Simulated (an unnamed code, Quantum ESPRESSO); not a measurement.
# Complex bands of TlCl, caesium chloride type, lattice constant set to 3.851 Å, part 3 of 4

Aim: how fast states decay in the gap of TlCl, caesium chloride type, lattice constant set to 3.851 Å.

Quantum ESPRESSO 7.5; plane-wave DFT, LDA, GBRV ultrasoft pseudopotentials; cross-check by the unnamed code with PAW datasets.

So far. Step 2 (Self-consistent run): The run needed 9 iterations to bring the estimated error under 1e-09 Ry.

The structure was built from a prototype and need not be the compound's stable phase.

## Step 4: Complex bands with pwcond.x, with nz1 = 3

Level of this step: complex band structure by pwcond; plane-wave DFT, LDA, GBRV ultrasoft pseudopotentials (Quantum ESPRESSO).

How much does a setting matter? One run is repeated with a change.

cbs.w.in

```
&inputcond
  outdir = './out'
  prefixl = 'scf'
  band_file = 'cbs.w'
  ikind = 0
  ewind = 4.0
  epsproj = 1e-05
  nz1 = 3
  energy0 = 7.44
  denergy = -0.24
/
4
  0.00000000 0.00000000 1.00000000
  0.50000000 0.00000000 1.00000000
  0.50000000 0.50000000 1.00000000
  0.25000000 0.00000000 1.00000000
40
```

On the command line:

```console
$ OMP_NUM_THREADS=1 mpirun -n 2 pwcond.x -in cbs.w.in > cbs.w.out
```

What it wrote:

```text
[banner, memory and clock lines left out]
Program PWCOND v.7.5 starts
[citation notice left out]

[...]
./out/scf.save/

[...]
negative rho (up, down):  6.566E-02 0.000E+00
     Reading collected, re-writing distributed wavefunctions

===== INPUT FILE containing the left lead =====

     GEOMETRY:

     lattice parameter (alat)  =       7.2773  a.u.
     the volume                =     385.4048 (a.u.)^3
     the cross section         =      52.9596 (a.u.)^2
     l of the unit cell        =       1.0000 (alat)
     number of atoms/cell      =            2
     number of atomic types    =            2

     crystal axes: (cart. coord. in units of alat)
               a(1) = (  1.0000  0.0000  0.0000 )
               a(2) = (  0.0000  1.0000  0.0000 )
               a(3) = (  0.0000  0.0000  1.0000 )

   Cartesian axes

     site n.     atom                  positions (alat units)
          1        Tl     tau(  1)=(  0.0000  0.0000  1.0000  )
          2        Cl     tau(  2)=(  0.5000  0.5000  0.5000  )

     nr1s                      =           30
     nr2s                      =           30
     nr3s                      =           30
     nr1sx                     =           30
     nr2sx                     =           30
     nr3sx                     =           30
     nr1                       =           36
     nr2                       =           36
     nr3                       =           36
     nr1x                      =           36
     nr2x                      =           36
     nr3x                      =           36

 _______________________________
  Radii of nonlocal spheres:

     type       ibeta     ang. mom.          radius (alat units)
       Tl         1         0                    0.3233
       Tl         2         0                    0.3233
       Tl         3         1                    0.3233
       Tl         4         1                    0.3233
       Tl         5         2                    0.3233
       Tl         6         2                    0.3233
       Cl         1         0                    0.1794
       Cl         2         0                    0.1794
       Cl         3         1                    0.1794
       Cl         4         1                    0.1794
       Cl         5         2                    0.1794
       Cl         6         2                    0.1794
----- General information -----

----- Complex band structure calculation -----

     nrx                       =           30
     nry                       =           30
     nz1                       =            3

     energy0               =         7.4E+00
     denergy               =        -2.4E-01
     nenergy               =         40
     ecut2d                =         4.0E+01
     ewind                 =         4.0E+00
     epsproj               =         1.0E-05

     number of k_|| points=    4
                       cryst. coord.
        k(    1) = (   0.0000000   0.0000000), wk =   0.2500000
        k(    2) = (   0.5000000   0.0000000), wk =   0.2500000
        k(    3) = (   0.5000000   0.5000000), wk =   0.2500000
        k(    4) = (   0.2500000   0.0000000), wk =   0.2500000
----- Information about left lead -----

     nocros                   =           18
     noins                    =           18
     norb                     =           54
     norbf                    =           54
     nrz                      =           30

      iorb      type   ibeta   ang. mom.   m       position (alat)
        1        1       1        0        1   taunew(   1)=(  0.0000  0.0000  0.0000)
        2        1       2        0        1   taunew(   2)=(  0.0000  0.0000  0.0000)
[...]
54        1       6        2        5   taunew(  54)=(  0.0000  0.0000  1.0000)
    k slab    z(k)  z(k+1)     crossing(iorb=1,norb)
    1   0.0000 0.0333 0.0333   111111111111111111000000000000000000000000000000000000
    2   0.0333 0.0667 0.0333   111111111111111111000000000000000000000000000000000000
[...]
30   0.9667 1.0000 0.0333   000000000000000000000000000000000000111111111111111111
 ngper, shell number =          177          27
 ngper, n2d =          177          91
---  E-Ef =    7.4400000  k =    0.0000000   0.0000000
---  ie =          1  ik =          1
 Nchannels of the left tip =            3
 Right moving states:
   k1(2pi/a)   k2(2pi/a)   E-Ef (eV)
  -0.0168576  -0.0000000   7.4400000
  -0.1186298  -0.0000000   7.4400000
  -0.1186298  -0.0000000   7.4400000
 Left moving states:
   k1(2pi/a)   k2(2pi/a)   E-Ef (eV)
   0.0168577  -0.0000000   7.4400000
   0.1186298  -0.0000000   7.4400000
   0.1186298  -0.0000000   7.4400000

---  E-Ef =    7.2000000  k =    0.0000000   0.0000000
---  ie =          2  ik =          1
 Nchannels of the left tip =            3
 Right moving states:
   k1(2pi/a)   k2(2pi/a)   E-Ef (eV)
  -0.0379224  -0.0000000   7.2000000
  -0.1939074  -0.0000000   7.2000000
  -0.1939074  -0.0000000   7.2000000
 Left moving states:
   k1(2pi/a)   k2(2pi/a)   E-Ef (eV)
   0.0379225  -0.0000000   7.2000000
   0.1939074  -0.0000000   7.2000000
   0.1939074  -0.0000000   7.2000000
[... further energies and points left out ...]
---  E-Ef =   -1.6800000  k =    0.2500000   0.0000000
---  ie =         39  ik =          4
 Nchannels of the left tip =            1
 Right moving states:
   k1(2pi/a)   k2(2pi/a)   E-Ef (eV)
  -0.1068133  -0.0000000  -1.6800000
 Left moving states:
   k1(2pi/a)   k2(2pi/a)   E-Ef (eV)
   0.1068133  -0.0000000  -1.6800000

---  E-Ef =   -1.9200000  k =    0.2500000   0.0000000
---  ie =         40  ik =          4
 Nchannels of the left tip =            1
 Right moving states:
   k1(2pi/a)   k2(2pi/a)   E-Ef (eV)
  -0.1587653  -0.0000000  -1.9200000
 Left moving states:
   k1(2pi/a)   k2(2pi/a)   E-Ef (eV)
   0.1587653  -0.0000000  -1.9200000

[...]
```

The changed values were drawn from a wide range, not chosen for quality; the comparison shows what they did here together.

Beside the run it was changed from:

```csv
quantity,this run,unchanged run,difference
peak of the smallest κ at the zone centre (Å⁻¹),0.155,0.155,0
"peak of the smallest κ at (1/2, 0) (Å⁻¹)",0.232,0.232,0
"peak of the smallest κ at (1/2, 1/2) (Å⁻¹)",0.311,0.31,0.0010
```

The physical values in this table move by up to 0.32 %.

## Step 5: Complex bands with pwcond.x, with nenergy = 0

Another try, with an input changed as a hurried user might.

cbs.bad.in

```
&inputcond
  outdir = './out'
  prefixl = 'scf'
  band_file = 'cbs.bad'
  ikind = 0
  ewind = 4.0
  epsproj = 1e-05
  nz1 = 7
  energy0 = 7.44
  denergy = -0.24
/
4
  0.00000000 0.00000000 1.00000000
  0.50000000 0.00000000 1.00000000
  0.50000000 0.50000000 1.00000000
  0.25000000 0.00000000 1.00000000
0
```

On the command line:

```console
$ OMP_NUM_THREADS=1 mpirun -n 2 pwcond.x -in cbs.bad.in > cbs.bad.out
```

What it wrote:

```text
[banner, memory and clock lines left out]
Program PWCOND v.7.5 starts
[citation notice left out]

[...]
./out/scf.save/

[...]
negative rho (up, down):  6.566E-02 0.000E+00
     Reading collected, re-writing distributed wavefunctions

===== INPUT FILE containing the left lead =====

     GEOMETRY:

     lattice parameter (alat)  =       7.2773  a.u.
     the volume                =     385.4048 (a.u.)^3
     the cross section         =      52.9596 (a.u.)^2
     l of the unit cell        =       1.0000 (alat)
     number of atoms/cell      =            2
     number of atomic types    =            2

     crystal axes: (cart. coord. in units of alat)
               a(1) = (  1.0000  0.0000  0.0000 )
               a(2) = (  0.0000  1.0000  0.0000 )
               a(3) = (  0.0000  0.0000  1.0000 )

   Cartesian axes

     site n.     atom                  positions (alat units)
          1        Tl     tau(  1)=(  0.0000  0.0000  1.0000  )
          2        Cl     tau(  2)=(  0.5000  0.5000  0.5000  )

     nr1s                      =           30
     nr2s                      =           30
     nr3s                      =           30
     nr1sx                     =           30
     nr2sx                     =           30
     nr3sx                     =           30
     nr1                       =           36
     nr2                       =           36
     nr3                       =           36
     nr1x                      =           36
     nr2x                      =           36
     nr3x                      =           36

 _______________________________
  Radii of nonlocal spheres:

     type       ibeta     ang. mom.          radius (alat units)
       Tl         1         0                    0.3233
       Tl         2         0                    0.3233
       Tl         3         1                    0.3233
       Tl         4         1                    0.3233
       Tl         5         2                    0.3233
       Tl         6         2                    0.3233
       Cl         1         0                    0.1794
       Cl         2         0                    0.1794
       Cl         3         1                    0.1794
       Cl         4         1                    0.1794
       Cl         5         2                    0.1794
       Cl         6         2                    0.1794
----- General information -----

----- Complex band structure calculation -----

     nrx                       =           30
     nry                       =           30
     nz1                       =            7

     energy0               =         7.4E+00
     denergy               =        -2.4E-01
     nenergy               =          0
     ecut2d                =         4.0E+01
     ewind                 =         4.0E+00
     epsproj               =         1.0E-05

     number of k_|| points=    4
                       cryst. coord.
        k(    1) = (   0.0000000   0.0000000), wk =   0.2500000
        k(    2) = (   0.5000000   0.0000000), wk =   0.2500000
        k(    3) = (   0.5000000   0.5000000), wk =   0.2500000
        k(    4) = (   0.2500000   0.0000000), wk =   0.2500000
----- Information about left lead -----

     nocros                   =           18
     noins                    =           18
     norb                     =           54
     norbf                    =           54
     nrz                      =           30

      iorb      type   ibeta   ang. mom.   m       position (alat)
        1        1       1        0        1   taunew(   1)=(  0.0000  0.0000  0.0000)
        2        1       2        0        1   taunew(   2)=(  0.0000  0.0000  0.0000)
[...]
54        1       6        2        5   taunew(  54)=(  0.0000  0.0000  1.0000)
    k slab    z(k)  z(k+1)     crossing(iorb=1,norb)
    1   0.0000 0.0333 0.0333   111111111111111111000000000000000000000000000000000000
    2   0.0333 0.0667 0.0333   111111111111111111000000000000000000000000000000000000
[...]
30   0.9667 1.0000 0.0333   000000000000000000000000000000000000111111111111111111
 ngper, shell number =          177          27
 ngper, n2d =          177          89
 ngper, shell number =          166          37
 ngper, n2d =          166          92
 ngper, shell number =          164          20
 ngper, n2d =          164          88
 ngper, shell number =          169          68
 ngper, n2d =          169          93

[...]
```

The run finished, but its numbers are not taken as the system's. The fault: no energies.

(Part 3 of 4 ends here.)

[Logs are printed without paths, hosts, clocks, repeated set-up lines and the standing remarks that a program may print on its own settings, such as how far it seeks lower states.]

[Hosts, paths, dates, database ids (printed as entryN), source tags and the programs' standing remarks are cut or masked in the printed files.]

[Maps of the electrostatic potential energy from the unnamed code leave out the sawtooth potential of an applied field or a dipole correction, so their vacuum need not be flat; planar profiles and work functions include it.]
